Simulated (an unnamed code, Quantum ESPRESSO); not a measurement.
# Complex bands of MgSe, rock salt type, lattice constant set to 5.427 Å, part 2 of 3

Aim: how fast states decay in the gap of MgSe, rock salt type, lattice constant set to 5.427 Å.

Quantum ESPRESSO 7.5; plane-wave DFT, LDA, GBRV ultrasoft pseudopotentials; cross-check by the unnamed code with PAW datasets.

So far. Step 2 (Self-consistent run): The run needed 7 iterations to bring the estimated error under 1e-09 Ry.

The structure was built from a prototype and need not be the compound's stable phase.

**3. Complex band structure**

Level of this step: complex band structure by pwcond; plane-wave DFT, LDA, GBRV ultrasoft pseudopotentials (Quantum ESPRESSO).

ikind = 0 solves one period of the crystal for all kz, real and complex, at each energy and k across. ewind and epsproj trim the two-dimensional plane-wave basis; nz1 sets the subslabs.

The input, cbs.in:

```
&inputcond
  outdir = './out'
  prefixl = 'scf'
  band_file = 'cbs'
  ikind = 0
  ewind = 4.0
  epsproj = 1e-05
  nz1 = 7
  energy0 = 7.44
  denergy = -0.24
/
4
  0.00000000 0.00000000 1.00000000
  0.50000000 0.00000000 1.00000000
  0.50000000 0.50000000 1.00000000
  0.25000000 0.00000000 1.00000000
40
```

Launch:

```console
OMP_NUM_THREADS=1 mpirun -n 2 pwcond.x -in cbs.in > cbs.out
```

What it wrote:

```text
[banner, memory and clock lines left out]
Program PWCOND v.7.5 starts

          URL

     ./out/scf.save/

     IMPORTANT: XC functional enforced from input :
     Exchange-correlation= PZ
                           (   1   1   0   0   0   0   0)
     Any further DFT definition will be discarded
     Please, verify this is what you really want

     Reading collected, re-writing distributed wavefunctions

===== INPUT FILE containing the left lead =====

     GEOMETRY:

     lattice parameter (alat)  =       7.2518  a.u.
     the volume                =     539.3194 (a.u.)^3
     the cross section         =      52.5881 (a.u.)^2
     l of the unit cell        =       1.4142 (alat)
     number of atoms/cell      =            4
     number of atomic types    =            2

     crystal axes: (cart. coord. in units of alat)
               a(1) = (  1.0000  0.0000  0.0000 )
               a(2) = (  0.0000  1.0000  0.0000 )
               a(3) = (  0.0000  0.0000  1.4142 )

   Cartesian axes

     site n.     atom                  positions (alat units)
          1        Mg     tau(  1)=(  0.0000  0.0000  1.4142  )
          2        Se     tau(  2)=(  0.5000  0.5000  1.4142  )
          3        Mg     tau(  3)=(  0.5000  0.5000  0.7071  )
          4        Se     tau(  4)=(  0.0000  0.0000  0.7071  )

     nr1s                      =           30
     nr2s                      =           30
     nr3s                      =           45
     nr1sx                     =           30
     nr2sx                     =           30
     nr3sx                     =           45
     nr1                       =           36
     nr2                       =           36
     nr3                       =           48
     nr1x                      =           36
     nr2x                      =           36
     nr3x                      =           48

 _______________________________
  Radii of nonlocal spheres:

     type       ibeta     ang. mom.          radius (alat units)
       Mg         1         0                    0.2088
       Mg         2         0                    0.2088
       Mg         3         0                    0.2088
       Mg         4         1                    0.2088
       Mg         5         1                    0.2088
       Mg         6         2                    0.2088
       Mg         7         2                    0.2088
       Se         1         0                    0.2493
       Se         2         0                    0.2493
       Se         3         1                    0.2493
       Se         4         1                    0.2493
       Se         5         2                    0.2493
       Se         6         2                    0.2493
----- General information -----

----- Complex band structure calculation -----

     nrx                       =           30
     nry                       =           30
     nz1                       =            7

     energy0               =         7.4E+00
     denergy               =        -2.4E-01
     nenergy               =         40
     ecut2d                =         4.0E+01
     ewind                 =         4.0E+00
     epsproj               =         1.0E-05

     number of k_|| points=    4
                       cryst. coord.
        k(    1) = (   0.0000000   0.0000000), wk =   0.2500000
        k(    2) = (   0.5000000   0.0000000), wk =   0.2500000
        k(    3) = (   0.5000000   0.5000000), wk =   0.2500000
        k(    4) = (   0.2500000   0.0000000), wk =   0.2500000
----- Information about left lead -----

     nocros                   =           37
     noins                    =           37
     norb                     =          111
     norbf                    =          111
     nrz                      =           45

      iorb      type   ibeta   ang. mom.   m       position (alat)
        1        1       1        0        1   taunew(   1)=(  0.0000  0.0000  0.0000)
        2        1       2        0        1   taunew(   2)=(  0.0000  0.0000  0.0000)
        3        1       3        0        1   taunew(   3)=(  0.0000  0.0000  0.0000)
        4        1       4        1        1   taunew(   4)=(  0.0000  0.0000  0.0000)
        5        1       4        1        2   taunew(   5)=(  0.0000  0.0000  0.0000)
        6        1       4        1        3   taunew(   6)=(  0.0000  0.0000  0.0000)
        7        1       5        1        1   taunew(   7)=(  0.0000  0.0000  0.0000)
        8        1       5        1        2   taunew(   8)=(  0.0000  0.0000  0.0000)
        9        1       5        1        3   taunew(   9)=(  0.0000  0.0000  0.0000)
       10        1       6        2        1   taunew(  10)=(  0.0000  0.0000  0.0000)
       11        1       6        2        2   taunew(  11)=(  0.0000  0.0000  0.0000)
       12        1       6        2        3   taunew(  12)=(  0.0000  0.0000  0.0000)
       13        1       6        2        4   taunew(  13)=(  0.0000  0.0000  0.0000)
       14        1       6        2        5   taunew(  14)=(  0.0000  0.0000  0.0000)
       15        1       7        2        1   taunew(  15)=(  0.0000  0.0000  0.0000)
       16        1       7        2        2   taunew(  16)=(  0.0000  0.0000  0.0000)
       17        1       7        2        3   taunew(  17)=(  0.0000  0.0000  0.0000)
       18        1       7        2        4   taunew(  18)=(  0.0000  0.0000  0.0000)
       19        1       7        2        5   taunew(  19)=(  0.0000  0.0000  0.0000)
       20        2       1        0        1   taunew(  20)=(  0.5000  0.5000  0.0000)
       21        2       2        0        1   taunew(  21)=(  0.5000  0.5000  0.0000)
       22        2       3        1        1   taunew(  22)=(  0.5000  0.5000  0.0000)
       23        2       3        1        2   taunew(  23)=(  0.5000  0.5000  0.0000)
       24        2       3        1        3   taunew(  24)=(  0.5000  0.5000  0.0000)
       25        2       4        1        1   taunew(  25)=(  0.5000  0.5000  0.0000)
       26        2       4        1        2   taunew(  26)=(  0.5000  0.5000  0.0000)
       27        2       4        1        3   taunew(  27)=(  0.5000  0.5000  0.0000)
       28        2       5        2        1   taunew(  28)=(  0.5000  0.5000  0.0000)
       29        2       5        2        2   taunew(  29)=(  0.5000  0.5000  0.0000)
       30        2       5        2        3   taunew(  30)=(  0.5000  0.5000  0.0000)
       31        2       5        2        4   taunew(  31)=(  0.5000  0.5000  0.0000)
       32        2       5        2        5   taunew(  32)=(  0.5000  0.5000  0.0000)
       33        2       6        2        1   taunew(  33)=(  0.5000  0.5000  0.0000)
[...]
41        1       4        1        1   taunew(  41)=(  0.5000  0.5000  0.7071)
       42        1       4        1        2   taunew(  42)=(  0.5000  0.5000  0.7071)
       43        1       4        1        3   taunew(  43)=(  0.5000  0.5000  0.7071)
       44        1       5        1        1   taunew(  44)=(  0.5000  0.5000  0.7071)
       45        1       5        1        2   taunew(  45)=(  0.5000  0.5000  0.7071)
       46        1       5        1        3   taunew(  46)=(  0.5000  0.5000  0.7071)
       47        1       6        2        1   taunew(  47)=(  0.5000  0.5000  0.7071)
       48        1       6        2        2   taunew(  48)=(  0.5000  0.5000  0.7071)
       49        1       6        2        3   taunew(  49)=(  0.5000  0.5000  0.7071)
       50        1       6        2        4   taunew(  50)=(  0.5000  0.5000  0.7071)
       51        1       6        2        5   taunew(  51)=(  0.5000  0.5000  0.7071)
       52        1       7        2        1   taunew(  52)=(  0.5000  0.5000  0.7071)
       53        1       7        2        2   taunew(  53)=(  0.5000  0.5000  0.7071)
       54        1       7        2        3   taunew(  54)=(  0.5000  0.5000  0.7071)
       55        1       7        2        4   taunew(  55)=(  0.5000  0.5000  0.7071)
       56        1       7        2        5   taunew(  56)=(  0.5000  0.5000  0.7071)
       57        2       1        0        1   taunew(  57)=(  0.0000  0.0000  0.7071)
       58        2       2        0        1   taunew(  58)=(  0.0000  0.0000  0.7071)
       59        2       3        1        1   taunew(  59)=(  0.0000  0.0000  0.7071)
       60        2       3        1        2   taunew(  60)=(  0.0000  0.0000  0.7071)
       61        2       3        1        3   taunew(  61)=(  0.0000  0.0000  0.7071)
       62        2       4        1        1   taunew(  62)=(  0.0000  0.0000  0.7071)
       63        2       4        1        2   taunew(  63)=(  0.0000  0.0000  0.7071)
       64        2       4        1        3   taunew(  64)=(  0.0000  0.0000  0.7071)
       65        2       5        2        1   taunew(  65)=(  0.0000  0.0000  0.7071)
       66        2       5        2        2   taunew(  66)=(  0.0000  0.0000  0.7071)
       67        2       5        2        3   taunew(  67)=(  0.0000  0.0000  0.7071)
       68        2       5        2        4   taunew(  68)=(  0.0000  0.0000  0.7071)
       69        2       5        2        5   taunew(  69)=(  0.0000  0.0000  0.7071)
       70        2       6        2        1   taunew(  70)=(  0.0000  0.0000  0.7071)
       71        2       6        2        2   taunew(  71)=(  0.0000  0.0000  0.7071)
       72        2       6        2        3   taunew(  72)=(  0.0000  0.0000  0.7071)
       73        2       6        2        4   taunew(  73)=(  0.0000  0.0000  0.7071)
       74        2       6        2        5   taunew(  74)=(  0.0000  0.0000  0.7071)
       75        1       1        0        1   taunew(  75)=(  0.0000  0.0000  1.4142)
       76        1       2        0        1   taunew(  76)=(  0.0000  0.0000  1.4142)
       77        1       3        0        1   taunew(  77)=(  0.0000  0.0000  1.4142)
       78        1       4        1        1   taunew(  78)=(  0.0000  0.0000  1.4142)
       79        1       4        1        2   taunew(  79)=(  0.0000  0.0000  1.4142)
       80        1       4        1        3   taunew(  80)=(  0.0000  0.0000  1.4142)
       81        1       5        1        1   taunew(  81)=(  0.0000  0.0000  1.4142)
       82        1       5        1        2   taunew(  82)=(  0.0000  0.0000  1.4142)
       83        1       5        1        3   taunew(  83)=(  0.0000  0.0000  1.4142)
       84        1       6        2        1   taunew(  84)=(  0.0000  0.0000  1.4142)
       85        1       6        2        2   taunew(  85)=(  0.0000  0.0000  1.4142)
       86        1       6        2        3   taunew(  86)=(  0.0000  0.0000  1.4142)
       87        1       6        2        4   taunew(  87)=(  0.0000  0.0000  1.4142)
       88        1       6        2        5   taunew(  88)=(  0.0000  0.0000  1.4142)
       89        1       7        2        1   taunew(  89)=(  0.0000  0.0000  1.4142)
       90        1       7        2        2   taunew(  90)=(  0.0000  0.0000  1.4142)
       91        1       7        2        3   taunew(  91)=(  0.0000  0.0000  1.4142)
       92        1       7        2        4   taunew(  92)=(  0.0000  0.0000  1.4142)
       93        1       7        2        5   taunew(  93)=(  0.0000  0.0000  1.4142)
       94        2       1        0        1   taunew(  94)=(  0.5000  0.5000  1.4142)
       95        2       2        0        1   taunew(  95)=(  0.5000  0.5000  1.4142)
       96        2       3        1        1   taunew(  96)=(  0.5000  0.5000  1.4142)
       97        2       3        1        2   taunew(  97)=(  0.5000  0.5000  1.4142)
       98        2       3        1        3   taunew(  98)=(  0.5000  0.5000  1.4142)
       99        2       4        1        1   taunew(  99)=(  0.5000  0.5000  1.4142)
      100        2       4        1        2   taunew( 100)=(  0.5000  0.5000  1.4142)
      101        2       4        1        3   taunew( 101)=(  0.5000  0.5000  1.4142)
      102        2       5        2        1   taunew( 102)=(  0.5000  0.5000  1.4142)
      103        2       5        2        2   taunew( 103)=(  0.5000  0.5000  1.4142)
      104        2       5        2        3   taunew( 104)=(  0.5000  0.5000  1.4142)
      105        2       5        2        4   taunew( 105)=(  0.5000  0.5000  1.4142)
      106        2       5        2        5   taunew( 106)=(  0.5000  0.5000  1.4142)
      107        2       6        2        1   taunew( 107)=(  0.5000  0.5000  1.4142)
      108        2       6        2        2   taunew( 108)=(  0.5000  0.5000  1.4142)
      109        2       6        2        3   taunew( 109)=(  0.5000  0.5000  1.4142)
      110        2       6        2        4   taunew( 110)=(  0.5000  0.5000  1.4142)
      111        2       6        2        5   taunew( 111)=(  0.5000  0.5000  1.4142)
 ngper, shell number =          177          27
 ngper, n2d =          177          86
---  E-Ef =    7.4400000  k =    0.0000000   0.0000000
---  ie =          1  ik =          1
 Nchannels of the left tip =            4
 Right moving states:
   k1(2pi/a)   k2(2pi/a)   E-Ef (eV)
   0.0772410   0.0000000   7.4400000
   0.0772410   0.0000000   7.4400000
  -0.2582783  -0.0000000   7.4400000
  -0.4915342  -0.0000000   7.4400000
 Left moving states:
   k1(2pi/a)   k2(2pi/a)   E-Ef (eV)
  -0.0772410  -0.0000000   7.4400000
  -0.0772410  -0.0000000   7.4400000
   0.2582783  -0.0000000   7.4400000
   0.4915342   0.0000000   7.4400000

---  E-Ef =    7.2000000  k =    0.0000000   0.0000000
---  ie =          2  ik =          1
 Nchannels of the left tip =            3
 Right moving states:
   k1(2pi/a)   k2(2pi/a)   E-Ef (eV)
  -0.0863749  -0.0000000   7.2000000
  -0.2847980  -0.0000000   7.2000000
   0.4804326  -0.0000000   7.2000000
 Left moving states:
   k1(2pi/a)   k2(2pi/a)   E-Ef (eV)
   0.0863749   0.0000000   7.2000000
   0.2847980  -0.0000000   7.2000000
  -0.4804326   0.0000000   7.2000000
[... further energies and points left out ...]
---  E-Ef =   -1.6800000  k =    0.2500000   0.0000000
---  ie =         39  ik =          4
 Nchannels of the left tip =            1
 Right moving states:
   k1(2pi/a)   k2(2pi/a)   E-Ef (eV)
   0.3710697   0.0000000  -1.6800000
 Left moving states:
   k1(2pi/a)   k2(2pi/a)   E-Ef (eV)
  -0.3710697   0.0000000  -1.6800000

---  E-Ef =   -1.9200000  k =    0.2500000   0.0000000
---  ie =         40  ik =          4
 Nchannels of the left tip =            1
 Right moving states:
   k1(2pi/a)   k2(2pi/a)   E-Ef (eV)
   0.3291948   0.0000000  -1.9200000
 Left moving states:
   k1(2pi/a)   k2(2pi/a)   E-Ef (eV)
  -0.3291948   0.0000000  -1.9200000

Note: The following floating-point exceptions are signalling: IEEE_UNDERFLOW_FLAG IEEE_DENORMAL
Note: The following floating-point exceptions are signalling: IEEE_UNDERFLOW_FLAG IEEE_DENORMAL
```

Numbers from this step:

```
peak of the smallest κ at the zone centre : 0.153 Å⁻¹
energy of the peak at the zone centre     : 1.2 eV
peak of the smallest κ at (1/2, 0)        : 0.275 Å⁻¹
peak of the smallest κ at (1/2, 1/2)      : 0.26 Å⁻¹
peak of the smallest κ at (1/4, 0)        : 0.295 Å⁻¹
```

K across = (0, 0) in the cell's reciprocal vectors; values within 0.0025 1/Å of each other count once, columns are sorted by size at each energy, a dash where no further value was kept. The Im kz of the slowest decaying states by energy, zero at the highest filled level of the SCF mesh:

```tsv
energy (eV)	decay 1 (Å⁻¹)	decay 2 (Å⁻¹)	decay 3 (Å⁻¹)
-1.92	0.194	0.634	1.26
-1.68	0.614	1.23	1.79
-1.44	0.594	1.20	1.78
-1.20	0.573	1.18	1.76
-0.96	0.55	1.15	1.75
-0.72	0.527	1.12	1.74
-0.48	0.502	1.09	1.72
-0.24	0.475	1.06	1.71
0.00	0.011	0.014	0.446
0.24	0.094	0.212	0.414
0.72	0.141	0.338	0.341
0.96	0.15	0.296	0.376
1.20	0.153	0.242	0.406
1.44	0.15	0.171	0.428
1.68	0.141	0.446	0.776
1.92	0.125	0.46	0.733
2.16	0.099	0.471	0.686
2.40	0.047	0.478	0.636
2.64	0.484	0.582	1.45
2.88	0.487	0.522	1.43
3.12	0.454	0.487	1.41
3.36	0.373	0.486	1.38
3.60	0.268	0.483	1.36
3.84	0.066	0.479	1.33
4.08	0.473	1.31	1.36
4.32	0.464	1.28	1.34
4.56	0.04	0.455	1.26
4.80	0.083	0.443	1.23
5.28	0.113	0.414	1.17
5.52	0.117	0.396	1.14
5.76	0.116	0.376	1.11
6.00	0.109	0.352	1.08
6.24	0.096	0.325	1.05
6.48	0.073	0.293	1.02
6.72	0.018	0.254	0.984
6.96	0.205	0.948	0.994
7.20	0.134	0.912	0.959
7.44	0.062	0.873	0.922
```

K across = (0, 0) in the cell's reciprocal vectors. Table of Re kz of states that move upwards by energy, zero at the highest filled level of the SCF mesh:

```tsv
energy (eV)	channel 1 (Å⁻¹)	channel 2 (Å⁻¹)	channel 3 (Å⁻¹)	channel 4 (Å⁻¹)
-1.92	-0.408	-	-	-
-1.20	-0.284	0.522	0.522	-
-0.48	-0.340	-0.340	-0.155	-
0.00	-	-	-	-
0.72	-	-	-	-
1.44	-	-	-	-
2.16	0.251	-	-	-
2.88	0.133	0.402	-	-
3.36	0.211	0.483	-	-
4.08	-0.559	0.252	0.321	-
4.80	0.520	-	-	-
5.52	-0.462	-	-	-
6.00	-0.361	-	-	-
6.72	-0.216	-	-	-
7.44	-0.569	-0.299	0.0894	0.0894
```

K across = (1/2, 0) in the cell's reciprocal vectors; values within 0.0025 1/Å of each other count once, columns are sorted by size at each energy, a dash where no further value was kept. Table of Im kz of the slowest decaying states by energy, zero at the highest filled level of the SCF mesh:

```tsv
energy (eV)	decay 1 (Å⁻¹)	decay 2 (Å⁻¹)	decay 3 (Å⁻¹)
-1.92	0.967	1.19	2.11
-1.68	0.908	1.17	2.09
-1.20	0.755	1.12	2.06
-0.96	0.635	1.09	2.04
-0.72	0.381	1.07	2.02
-0.24	0.156	0.593	1.02
0.00	0.194	0.661	0.991
0.24	0.221	0.698	0.963
0.72	0.256	0.733	0.907
0.96	0.266	0.739	0.878
1.20	0.272	0.74	0.849
1.68	0.275	0.732	0.787
1.92	0.271	0.724	0.756
2.16	0.264	0.713	0.723
2.64	0.238	0.653	0.686
2.88	0.217	0.616	0.669
3.36	0.152	0.536	0.63
3.60	0.089	0.49	0.607
3.84	0.44	0.582	1.65
4.32	0.313	0.525	1.61
4.56	0.21	0.491	1.59
4.80	0.08	0.454	1.56
5.28	0.107	0.362	1.52
5.52	0.056	0.303	1.50
5.76	0.223	1.47	2.21
6.24	0.116	1.42	2.20
6.48	0.153	1.40	2.20
6.72	0.171	1.37	2.19
7.20	0.049	0.114	0.179
7.44	0.032	0.162	0.174
```

K across = (1/2, 1/2) in the cell's reciprocal vectors; values within 0.0025 1/Å of each other count once, columns are sorted by size at each energy, a dash where no further value was kept. Im kz of the slowest decaying states against energy, zero at the highest filled level of the SCF mesh:

```tsv
energy (eV)	decay 1 (Å⁻¹)	decay 2 (Å⁻¹)	decay 3 (Å⁻¹)
-1.92	2.08	2.25	-
-1.68	0.128	2.06	2.23
-1.20	0.224	0.243	2.03
-0.96	0.244	0.274	2.02
-0.72	0.255	0.297	2.00
-0.24	0.26	0.327	1.97
0.00	0.256	0.336	1.96
0.24	0.247	0.341	1.94
0.72	0.216	0.344	1.91
0.96	0.192	0.342	1.90
1.20	0.161	0.338	1.88
1.68	0.322	1.85	2.02
1.92	0.311	1.83	2.00
2.16	0.297	1.82	1.99
2.64	0.262	1.78	1.92
2.88	0.239	1.77	1.89
3.36	0.176	1.74	1.82
3.60	0.128	1.72	1.79
3.84	0.032	1.70	1.76
4.32	1.67	1.70	1.83
4.56	0.044	1.65	1.67
4.80	0.082	1.63	1.64
5.28	0.111	1.58	1.60
5.52	0.116	1.55	1.58
5.76	0.116	1.52	1.56
6.24	0.102	1.46	1.52
6.48	0.086	1.43	1.51
6.72	0.059	1.40	1.49
7.20	1.33	1.45	1.60
7.44	1.30	1.43	1.58
```

K across = (1/4, 0) in the cell's reciprocal vectors; values within 0.0025 1/Å of each other count once, columns are sorted by size at each energy, a dash where no further value was kept. The Im kz of the slowest decaying states by energy, zero at the highest filled level of the SCF mesh:

```tsv
energy (eV)	decay 1 (Å⁻¹)	decay 2 (Å⁻¹)	decay 3 (Å⁻¹)
-1.92	0.115	0.451	0.942
-1.44	0.142	0.885	1.44
-0.96	0.097	0.828	1.39
-0.48	0.768	1.33	1.39
-0.24	0.088	0.738	1.31
0.00	0.162	0.707	1.28
0.24	0.207	0.304	0.675
0.72	0.259	0.448	0.608
1.20	0.285	0.535	1.11
1.68	0.295	0.454	0.602
2.16	0.292	0.356	0.666
2.64	0.219	0.275	0.778
2.88	0.09	0.261	0.764
3.36	0.216	0.731	0.976
3.84	0.124	0.692	0.901
4.32	0.646	0.817	0.873
4.80	0.098	0.143	0.593
5.28	0.1	0.17	0.531
5.76	0.164	0.457	0.661
6.00	0.15	0.345	0.413
6.48	0.09	0.177	0.302
6.96	0.085	0.191	0.396
7.44	0.113	0.18	1.54
```

[end of part 2 of 3]

[Logs are printed without paths, hosts, clocks, repeated set-up lines and the standing remarks that a program may print on its own settings, such as how far it seeks lower states.]

[Hosts, paths, dates, database ids (printed as entryN), source tags and the programs' standing remarks are cut or masked in the printed files.]

[Maps of the electrostatic potential energy from the unnamed code leave out the sawtooth potential of an applied field or a dipole correction, so their vacuum need not be flat; planar profiles and work functions include it.]
